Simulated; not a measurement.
# One crystal, many levels of theory: Si2WN4 (MoSi2N4-type monolayer)

Wanted: a ladder of band gaps for Si2WN4 (MoSi2N4-type monolayer), from density functionals to G0W0.

Main program and level: unnamed code; density functionals, hybrids and G0W0, plane waves, PAW.

**1. The structure**

The cell holds 7 atoms: 1 W, 4 N and 2 Si. Its edges and angles: a = 2.914 Å, b = 2.914 Å, c = 37.200 Å, α = 90.0°, β = 90.0°, γ = 120.0°. It derives from N4Si2W1. Vacuum lies along c.

The structure was relaxed with PBE. The runs that relaxed it are not among those shown. Spin-orbit coupling is left out unless a step names it. The Coulomb interaction is cut off across the vacuum.

The logs state that the PAW files were generated under PBE.

**2. PBE on the 9×9×1 mesh**

Levels along a band path and on the mesh show where this functional puts the band edges.

This step: DFT, PBE, plane waves, PAW; PAW set soft_1.

input.yaml

```yaml
crystal:
  lattice:
    - [2.9139583244, 0.0, 0.0]
    - [-1.4569791622, 2.5235619345, 0.0]
    - [0.0, 0.0, 37.2]
  atoms:
    - { symbol: W, position: [0.0, 0.0, 0.5] }
    - { symbol: "N", position: [0.3333333333, 0.6666666667, 0.5337160717] }
    - { symbol: "N", position: [0.3333333333, 0.6666666667, 0.4662839283] }
    - { symbol: Si, position: [0.3333333333, 0.6666666667, 0.5806952339] }
    - { symbol: Si, position: [0.3333333333, 0.6666666667, 0.4193047661] }
    - { symbol: "N", position: [0.6666666667, 0.3333333333, 0.5942480184] }
    - { symbol: "N", position: [0.6666666667, 0.3333333333, 0.4057519816] }
  periodic: [true, true, false]
kpoints:
  mp_grid: { grid: [9, 9, 1] }
  band_path:
    path:
      - [0, 0, 0]
      - [0.5, 0, 0]
      - [0.3333333333333, 0.3333333333333, 0]
      - [0, 0, 0]
    npoints: 10
hamiltonian:
  xc: pbe
  pseudopotentials: { kind: paw, paw: { folder: soft_1 } }
scf:
  occupations: { method: fermi_dirac, width: 0.02 }
  n_extra_bands: 6
output:
  eigenvalues: true
  forces: true
  stress: true
  write_density: true
  write_potential: true
  elf: true
  volumetric_format: npy
```

Run with:

```sh
dft run input.yaml --threads 3 --pin off --max-ram 92160MiB --backend cuda --events-out ev --progress --plain --runs-dir out --devices 1 --max-vram 13GiB
```

Numbers of over 12 decimals in the logs are rounded to 6 here.

The program printed:

```text
scf.n_extra_bands = 6 over 21 filled bands (N_el = 42.0): the run solves 27 bands
GPUs: using 1 of 1 available (devices: 1).
Engine: dft, x86_64-unknown-linux-gnu
Pseudopotentials: kind: paw
Pseudopotential: W, paw, valence charge 14, recommended cutoff 420 eV (normal), soft_1/W.paw
Pseudopotential: N, paw, valence charge 5, recommended cutoff 420 eV (normal), soft_1/N.paw
Pseudopotential: Si, paw, valence charge 4, recommended cutoff 420 eV (normal), soft_1/Si.paw
Functional definition: PBE
  parameter kappa = 0.804
  parameter beta = 0.066725
  exchange = pbe_x(kappa = kappa, mu = beta*pi^2/3)
  correlation = pbe_c(beta = beta)
device memory: the entry about to start is reckoned to put 2.0 GiB on a device that reports 56.0 GiB free (of which the cap on the GPU budget leaves the run 13.0 GiB)
GPU FFT provider: cuFFT
GPU libraries: cuBLAS 13.8.2, cuFFT 12.4.0, cuSOLVER 12.3.4
Crystal: 7 atoms, lattice volume = 273.552 Å³
Basis set: ecut = 420 eV, 5309 PW (Γ), exchange–correlation on 40×40×500 points (8 copies of the dense FFT grid, shifted against one another)
Bands: 27, of which v1, the nominal top of the filled ones, is band 21 counted from 1 (20 counted from 0)
Symmetry: 12 space group operations
Space group: P-6m2 (ITA 187), of the structure as read, at distance tolerance 6.5e-5 Å
k-points: 12 of 81 (time reversal used)
Non-local potential: W, projectors of the file, l = 0: 3, l = 1: 2, l = 2: 2, l = 3: 1
Non-local potential: N, projectors of the file, l = 0: 2, l = 1: 2, l = 2: 1
Non-local potential: Si, projectors of the file, l = 0: 2, l = 1: 2, l = 2: 1
PAW form: soft (Blöchl's): semilocal exchange-correlation on the pseudo side does not see the compensation charge
PAW one-centre angular grid: W, 590 points (default); XC on 64 Gauss nodes
PAW one-centre angular grid: N, 110 points (default); XC on 64 Gauss nodes
PAW one-centre angular grid: Si, 110 points (default); XC on 64 Gauss nodes
Initial density: superposition of atomic densities (neutral atoms: chi_scale 0, normalization atom)
Initial wavefunctions: pseudopotential atomic-orbital guess
GPU buffer pool allocated for 100000 grid points (all kernels)
GPU transforms: local potential and band sums: pruned to the plane-wave sphere, on 20×20×250
Functional: x = pbe(κ = 0.804, μ = 0.219515), c = pbe(β = 0.066725)
SCF iter   1: F=—  HF=-13207.504449 eV  |F-HF|=—  |Δ(HF+E_count)|=         —  Δρ=9.32e-2  dr2=2.64e1  ethr=3.10e-3  ⟨swp⟩=15.2  Hψ=2991  notcnv=0
preconditioner: auto → Resta (q_TF=auto, 1.996 Å⁻¹)  ε∞=2.0  [insulator: Δε(μ)=2.292 eV  Ē_g=13.297 eV  σ=0.020 eV  W_gap=1.00  n_scr=22 (ndim 8)  ℏωp=13.1 eV  f_vac=0.709  D(μ)=0.00/eV (n_scr^D=0)  ε∞_Penn≈2.0  vacuum switching on, ρ_ref=1.3e-2 e/Å³]
SCF iter   2: F=—  HF=-13201.128676 eV  |F-HF|=—  |Δ(HF+E_count)|=    6.38e0  Δρ=4.38e-2  dr2=6.16e0  ethr=3.10e-3  ⟨swp⟩=5.8  Hψ=1394  notcnv=0  defer=24
SCF iter   3: F=—  HF=-13200.148290 eV  |F-HF|=—  |Δ(HF+E_count)|=   9.80e-1  Δρ=1.71e-2  dr2=6.97e-1  ethr=3.10e-3  ⟨swp⟩=4.8  Hψ=889  notcnv=0  defer=24
SCF iter   4: F=—  HF=-13200.044949 eV  |F-HF|=—  |Δ(HF+E_count)|=   1.03e-1  Δρ=8.04e-3  dr2=9.77e-2  ethr=1.66e-3  ⟨swp⟩=4.8  Hψ=592  notcnv=0  defer=12
SCF iter   5: F=—  HF=-13200.053153 eV  |F-HF|=—  |Δ(HF+E_count)|=   8.20e-3  Δρ=1.71e-3  dr2=1.58e-2  ethr=2.33e-4  ⟨swp⟩=3.8  Hψ=757  notcnv=0  defer=12
SCF iter   6: F=—  HF=-13200.050926 eV  |F-HF|=—  |Δ(HF+E_count)|=   2.23e-3  Δρ=4.88e-4  dr2=1.01e-3  ethr=3.76e-5  ⟨swp⟩=4.9  Hψ=837  notcnv=0  defer=12
SCF iter   7: F=—  HF=-13200.050601 eV  |F-HF|=—  |Δ(HF+E_count)|=   3.25e-4  Δρ=1.55e-4  dr2=1.23e-4  ethr=2.41e-6  ⟨swp⟩=4.0  Hψ=767  notcnv=0  defer=12
SCF iter   8: F=—  HF=-13200.050626 eV  |F-HF|=—  |Δ(HF+E_count)|=   2.56e-5  Δρ=5.76e-5  dr2=8.99e-6  ethr=2.92e-7  ⟨swp⟩=3.4  Hψ=691  notcnv=0  defer=12
SCF iter   9: F=—  HF=-13200.050661 eV  |F-HF|=—  |Δ(HF+E_count)|=   3.51e-5  Δρ=1.94e-5  dr2=1.38e-6  ethr=2.14e-8  ⟨swp⟩=3.2  Hψ=746  notcnv=0  defer=12
SCF iter  10: F=-13200.050661 eV  HF=-13200.050661 eV  |F-HF|=3.17e-9  |Δ(HF+E_count)|=   2.15e-7  Δρ=1.84e-6  dr2=5.28e-9  ethr=2.38e-10  ⟨swp⟩=29.8  Hψ=5017  notcnv=0
SCF 1 converged in 10 iterations: F = -13200.050661 eV  dr2 = 5.28e-9
[...]
device memory: the entry about to start is reckoned to put 2.3 GiB on a device that reports 50.4 GiB free (of which the cap on the GPU budget leaves the run 13.0 GiB)
NSCF: frozen V_eff on 31 k-points, pencils in batches of 32, up to order 120
WARN: The output density's exchange-correlation potential varies sharply where the density is thin. Do not read a vacuum level from v_tot or v_xc, or from such a field of the output density. On a cell that repeats whose density bears no net charge and no dipole along the vacuum's axis use v_es (v_loc + v_h of the components); under efield.dipole_correction with no amplitude use v_es + v_field, which holds any externa [...]
SCF converged after 10 iterations
Free energy (F): -13200.050661 eV
Harris-Foulkes:  -13200.050661 eV  (|F-HF|=3.17e-9)
Internal energy: -13200.050661 eV  (E = F + TS)
E sigma→0 (E₀):  -13200.050661 eV
Fermi energy:    -4.095876 eV
--- Per-component energies (eV) ---
  E_band       = -858.682295
  E_kinetic    = 1034.301614
  E_local      = -146439.286522  (includes V_loc(G=0)·N_el)
  E_nonlocal   = 155.699204
  E_hartree    = 72635.530822
  E_xc         = -622.254325
  E_vxc        = -633.499107  (∫ρ·V_xc dr)
  E_paw        = -10113.680315  (= ΣΔE_a)
  E_vpaw       = -246.971149  (= ΣTr[D̂ρ^β])
  E_aug_tail   = 0.003757  (compensation charges beyond the density's cutoff)
  E_ewald      = 70149.635103
  E_smearing   = -0.000000  (= −TS)
  E_closure    = -0.000000  (closes the sum)
  Σ components = -13200.050661   (vs F -13200.050661, Δ=0.00e0)
--- Forces (eV/Å), atoms counted from 1 ---
  atom   1  W      0.00000000     0.00000000     0.00000000
  atom   2  N     -0.00000000    -0.00000000    -0.00097916
  atom   3  N     -0.00000000    -0.00000000     0.00097916
  atom   4  Si    -0.00000000    -0.00000000    -0.00134499
  atom   5  Si    -0.00000000    -0.00000000     0.00134499
  atom   6  N     -0.00000000     0.00000000     0.00268178
  atom   7  N     -0.00000000     0.00000000    -0.00268178
  max |Σ_I F_I| component: 4.95e-16 eV/Å
--- 2D stress c σ (N/m, compression-positive) ---
        0.022687      -0.000000       0.000000
        0.000000       0.022687       0.000000
        0.000000       0.000000       0.000000
  P = ½ c Tr σ = 0.0227 N/m
--- Band table (eV; the first three rows and the last of 12) ---
  k-point 0: bands = [... 17 lower, -7.8826, -7.8826, -7.7439, -5.1134, -2.2234, -2.2234, -1.5604, -1.5468, ... 2 higher]
  k-point 1: bands = [... 17 lower, -8.1521, -8.1180, -7.5678, -5.3796, -2.4401, -2.2165, -1.7345, -1.2029 (-1.2029°), ... 2 higher]
  k-point 2: bands = [... 17 lower, -8.6335, -8.5108, -7.6583, -6.1475, -2.2532, -2.1161, -1.5333, -0.4653, ... 2 higher]
  k-point 11: bands = [... 17 lower, -8.5114, -7.9058, -7.6158, -5.4169, -3.0645, -0.4997, -0.0416, 0.2027, ... 2 higher]
  ° read free of the cell's end (the report's vacuum.weakly_bound_levels)
```

It took 7.8 s on 1 × NVIDIA H100 80GB HBM3 (shared by 6 runs) with 3 threads of AMD EPYC 7R13 (Zen 3), shared host; peak memory 0.99 GiB; 4.8 s of CPU time.

Reading the cycles: dr2 is the Hartree energy of the density residual (eV), the measure of convergence; HF is the Harris–Foulkes estimate of the energy, which meets the free energy F at convergence.

Numbers from this step:

- filled bands: 21
- gap: 2.049 eV
- valence top at: Γ
- conduction bottom at: K
- least direct gap: 2.352 eV
- cell height: 37.2 Å
- thickness between outer atoms: 7.012 Å
- ionisation potential (top face): 5.113 eV
- electron affinity (top face): 3.065 eV

Over mesh and path the gap is 2.049 eV, from k = Γ to k = (0.333, 0.333, 0.000). The least direct gap found is 2.352 eV, at k = (0.333, 0.333, 0.000). The program's warnings for this run: xc potential rough in thin density.

**3. PBE+SOC on the 9×9×1 mesh**

This run has two-component orbitals with spin-orbit coupling.

This step: DFT, PBE with spin-orbit coupling, plane waves, PAW; PAW set soft_1.

input.yaml, as its differences from that of step 2:

```diff
@@ -25,6 +25,9 @@
   xc: pbe
-  pseudopotentials: { kind: paw, paw: { folder: soft_1 } }
+  pseudopotentials: { kind: paw_fr, paw: { folder: soft_1 } }
 scf:
-  occupations: { method: fermi_dirac, width: 0.02 }
-  n_extra_bands: 6
+  occupations: { method: fixed }
+  n_extra_bands: 12
+magnetization:
+  noncollinear: true
+  spin_orbit: true
 output:
@@ -33,5 +36 @@
   stress: true
-  write_density: true
-  write_potential: true
-  elf: true
-  volumetric_format: npy
```

The program printed:

```text
[...]
GPUs: using 1 of 1 available (devices: 1).
[...]
non-collinear run that drives no moment, with spin-orbit: no starting moment large enough to seed its density (crystal.atoms[].spin), no starting occupations that ask for one, no magnetisation constraint and no magnetic field, so the semilocal B_xc is pinned to zero
[...]
GPU FFT provider: cuFFT
GPU libraries: cuBLAS 13.8.2, cuFFT 12.4.0, cuSOLVER 12.3.4
Crystal: 7 atoms, lattice volume = 273.552 Å³
Basis set: ecut = 420 eV, 5309 PW (Γ), exchange–correlation on 40×40×500 points (8 copies of the dense FFT grid, shifted against one another)
Bands: 54, of which v1, the nominal top of the filled ones, is band 42 counted from 1 (41 counted from 0)
Symmetry: 12 space group operations + 12 with time reversal
[...]
k-points: 12 of 81 (time reversal used)
[...]
atom   5  Si    -0.00000000    -0.00000000     0.00470526
  atom   6  N      0.00000000     0.00000000     0.00342316
  atom   7  N      0.00000000     0.00000000    -0.00342316
  max |Σ_I F_I| component: 2.94e-16 eV/Å
--- 2D stress c σ (N/m, compression-positive) ---
       -0.058276       0.000000       0.000000
       -0.000000      -0.058276       0.000000
        0.000000       0.000000       0.000000
  P = ½ c Tr σ = -0.0583 N/m
--- Band table (eV; the first three rows and the last of 12) ---
  k-point 0: bands = [... 38 lower, -7.7467, -7.7467, -5.1127, -5.1127, -2.4098, -2.4098, -2.0558, -2.0558, ... 8 higher]
  k-point 1: bands = [... 38 lower, -7.5709, -7.5709, -5.3759, -5.3759, -2.5360, -2.5360, -2.1473, -2.1473, ... 8 higher]
  k-point 2: bands = [... 38 lower, -7.6569, -7.6569, -6.1363, -6.1363, -2.3744, -2.3744, -2.0342, -2.0342, ... 8 higher]
  k-point 11: bands = [... 38 lower, -7.6496, -7.5590, -5.6113, -5.2080, -3.0805, -3.0705, -0.8166, -0.2050, ... 8 higher]
  ° read free of the cell's end (the report's vacuum.weakly_bound_levels)
[key lines of the parts left out:]
SCF converged after 10 iterations
Magnetization: |M| = 0.0000 μB,  M = (+0.0000, +0.0000, +0.0000) μB
Free energy (F): -13224.669940 eV
Fermi energy:    -5.112683 eV
```

The job ended after 6.5 s (1 × NVIDIA H100 80GB HBM3 (shared by 6 runs) with 3 threads; peak memory 1.3 GiB; 11 s of CPU time).

Numbers from this step:

* filled bands: 42
* gap: 2.032 eV
* valence top at: Γ
* conduction bottom at: K
* least direct gap: 2.127 eV
* cell height: 37.2 Å
* thickness between outer atoms: 7.012 Å
* ionisation potential (top face): 5.113 eV
* electron affinity (top face): 3.081 eV

Over mesh and path the gap is 2.032 eV, from k = Γ to k = (0.333, 0.333, 0.000). The least direct gap found is 2.127 eV, at k = (0.333, 0.333, 0.000). PBE+SOC against PBE: 2.032 − 2.049 = −0.017 eV, with the same mesh, set of files (read in its fully relativistic form for the spin-orbit run) and cutoff, and both edges at the same k points.

**4. HSE06 on the 9×9×1 mesh**

HSE06 mixes in a quarter of exact exchange at short range.

This step: DFT, HSE06, plane waves, PAW; PAW set soft_1.

input.yaml, as its differences from that of step 3:

```diff
@@ -17,20 +17,12 @@
   band_path:
-    path:
-      - [0, 0, 0]
-      - [0.5, 0, 0]
-      - [0.3333333333333, 0.3333333333333, 0]
-      - [0, 0, 0]
-    npoints: 10
+    path: [[0.0, 0.0, 0.0], [0.5, 0.0, 0.0], [0.3333333333, 0.3333333333, 0.0]]
+    npoints: 1
 hamiltonian:
-  xc: pbe
-  pseudopotentials: { kind: paw_fr, paw: { folder: soft_1 } }
+  xc: hse06
+  pseudopotentials: { kind: paw, paw: { folder: soft_1 } }
 scf:
   occupations: { method: fixed }
-  n_extra_bands: 12
-magnetization:
-  noncollinear: true
-  spin_orbit: true
+  n_extra_bands: 6
+  convergence: { dr2_threshold: 1.0e-10 }
 output:
   eigenvalues: true
-  forces: true
-  stress: true
```

The program printed:

```text
[...]
GPUs: using 1 of 1 available (devices: 1).
[...]
davidson cushion auto → on  (no smearing: the cushion is to keep the highest requested band from converging to the state above it; pin scf.eigensolver.cushion to override)
[...]
GPU FFT provider: cuFFT
GPU libraries: cuBLAS 13.8.2, cuFFT 12.4.0, cuSOLVER 12.3.4
Crystal: 7 atoms, lattice volume = 273.552 Å³
Basis set: ecut = 420 eV, 5309 PW (Γ)
[...]
k-point 0: bands = [... 17 lower, -8.7445, -8.7445, -8.6881, -5.6024, -1.8964, -1.8964, -1.0617, -1.0617, ... 2 higher]
  k-point 1: bands = [... 17 lower, -9.0764, -9.0041, -8.4989, -5.9241, -2.1026, -1.8945, -1.2570, -0.6854, ... 2 higher]
  k-point 2: bands = [... 17 lower, -9.5768, -9.4853, -8.6128, -6.7707, -1.9289, -1.7933, -1.0374, 0.1245, ... 2 higher]
  k-point 11: bands = [... 17 lower, -9.5138, -8.9514, -8.6129, -5.9029, -2.9943, 0.0267, 0.5430, 0.8180, ... 2 higher]
  the weakly bound empty levels are not read free of the cell's end (exact_exchange)
[key lines of the parts left out:]
Free energy (F): -13201.782618 eV
Fermi energy:    -5.602415 eV
```

Wall time 27 s (1 × NVIDIA H100 80GB HBM3 (shared by 6 runs) with 3 threads); peak memory 1.8 GiB.

This step gave:

```
gap                             : 2.608 eV
valence top at                  : Γ
conduction bottom at            : K
least direct gap                : 2.909 eV
ionisation potential (top face) : 5.603 eV
electron affinity (top face)    : 2.994 eV
exact-exchange fraction         : 0.25
```

Over mesh and listed points the gap is 2.608 eV, from k = Γ to k = (0.333, 0.333, 0.000). The least direct gap found is 2.909 eV, at k = (0.333, 0.333, 0.000). HSE06 against PBE: 2.608 − 2.049 = +0.559 eV, with the same mesh, files and cutoff, and both edges at the same k points.

**5. PBE0 on the 9×9×1 mesh**

PBE0 mixes in a quarter of exact exchange at all distances.

This step: DFT, PBE0, plane waves, PAW; PAW set soft_1.

input.yaml, as its differences from that of step 4:

```diff
@@ -20,3 +20,3 @@
 hamiltonian:
-  xc: hse06
+  xc: pbe0
   pseudopotentials: { kind: paw, paw: { folder: soft_1 } }
@@ -25,4 +25,7 @@
   n_extra_bands: 6
-  convergence: { dr2_threshold: 1.0e-10 }
 output:
   eigenvalues: true
+  write_density: true
+  write_potential: true
+  elf: true
+  volumetric_format: npy
```

The program printed:

```text
[...]
GPUs: using 1 of 1 available (devices: 1).
[...]
GPU FFT provider: cuFFT
GPU libraries: cuBLAS 13.8.2, cuFFT 12.4.0, cuSOLVER 12.3.4
Crystal: 7 atoms, lattice volume = 273.552 Å³
Basis set: ecut = 420 eV, 5309 PW (Γ)
Bands: 27, of which v1, the nominal top of the filled ones, is band 21 counted from 1 (20 counted from 0)
Symmetry: 12 space group operations
[...]
k-points: 12 of 81 (time reversal used)
[...]
k-point 0: bands = [... 17 lower, -9.1314, -9.1314, -9.0867, -5.9577, -1.5383, -1.5383, -0.7172, -0.6911, ... 2 higher]
  k-point 1: bands = [... 17 lower, -9.4703, -9.3946, -8.8933, -6.2895, -1.7478, -1.5351, -0.8937, -0.3109, ... 2 higher]
  k-point 2: bands = [... 17 lower, -9.9751, -9.8874, -9.0097, -7.1551, -1.5669, -1.4313, -0.6685, 0.5052, ... 2 higher]
  k-point 11: bands = [... 17 lower, -9.9188, -9.3563, -9.0121, -6.2443, -2.6803, 0.4058, 0.9212, 1.2002, ... 2 higher]
  the weakly bound empty levels are not read free of the cell's end (exact_exchange)
[key lines of the parts left out:]
Free energy (F): -13199.920325 eV
Fermi energy:    -5.957715 eV
```

The job ended after 26 s (1 × NVIDIA H100 80GB HBM3 (shared by 6 runs) with 3 threads; peak memory 1.8 GiB; 39 s of CPU time).

This step gave:

```
gap                             : 3.277 eV
valence top at                  : Γ
conduction bottom at            : K
least direct gap                : 3.564 eV
ionisation potential (top face) : 5.958 eV
electron affinity (top face)    : 2.680 eV
exact-exchange fraction         : 0.25
```

Over mesh and listed points the gap is 3.277 eV, from k = Γ to k = (0.333, 0.333, 0.000). The least direct gap found is 3.564 eV, at k = (0.333, 0.333, 0.000). PBE0 against HSE06: 3.277 − 2.608 = +0.669 eV, with the same mesh, files and cutoff, and both edges at the same k points. The program's warnings for this run: xc potential rough in thin density.

(Part 1 of 2 ends here.)

[Paths, hosts, dates, memory and timing lines, banners, echoed tables and standing remarks are left out of the program output.]

[Logs are printed without paths, hosts, clocks, repeated set-up lines and the standing remarks that a program may print on its own settings, such as how far it seeks lower states.]

[Runs of the session that timed out or met a known fault of the program may be left out.]

[Cells called generated may have been cut or substituted from an entry of the Crystallography Open Database or the Materials Project.]

[Hosts, paths, dates, database ids (printed as entryN), source tags and the programs' standing remarks are cut or masked in the printed files.]
